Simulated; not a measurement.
## Fe3Pb: relaxing a made-up structure

Symmetry: Fm-3m, No. 225, cubic system. Conventional cell: a = 6.028 Å, b = 6.028 Å, c = 6.028 Å, α = 90.00°, β = 90.00°, γ = 90.00°. Nearest to Pb lie 8 Fe at 2.61 Å. Fe has 4 Fe at 2.61 Å and 4 Pb at 2.61 Å nearest. Nearest to Fe lie 8 Fe at 2.61 Å. Farther neighbours are not listed.

```
method               : DFT, PBEsol, plane-wave PAW, files of the set soft_1, scalar-relativistic, ferromagnetic start, cell and ions relaxed at zero pressure; PAW set soft_1
program              : unnamed code
settings             : cutoff 420 eV, 7×7×7 k-mesh, Fermi-Dirac occupations, smearing width 0.05 eV, collinear spin, PAW set soft 1, starting moments 0 3 3 3 μB
cost                 : 1 run, 12 s in all on 4 threads of Intel Xeon at 2.60GHz (Ice Lake), shared host (the runs of this entry)
notes                : The run is spin-polarised, with a total moment of 6.50 μB a cell (absolute 6.96). Spin-orbit coupling is left out, which can matter for elements this heavy.
space group, relaxed : Fm-3m
conventional cell    : a = 6.028, b = 6.028, c = 6.028 Å; α = 90.0°, β = 90.0°, γ = 90.0°
volume per atom      : 13.69 Å³ (guess 16.17)
total moment         : 6.50 μB in the cell of 4 atoms
```

Fe3Pb relaxes to Fm-3m with a = 6.028, b = 6.028 and c = 6.028 Å. The guessed volume was 18 % too large.

[Logs are printed without paths, hosts, clocks, repeated set-up lines and the standing remarks that a program may print on its own settings, such as how far it seeks lower states.]

[Hosts, paths, dates, database ids (printed as entryN), source tags and the programs' standing remarks are cut or masked in the printed files.]
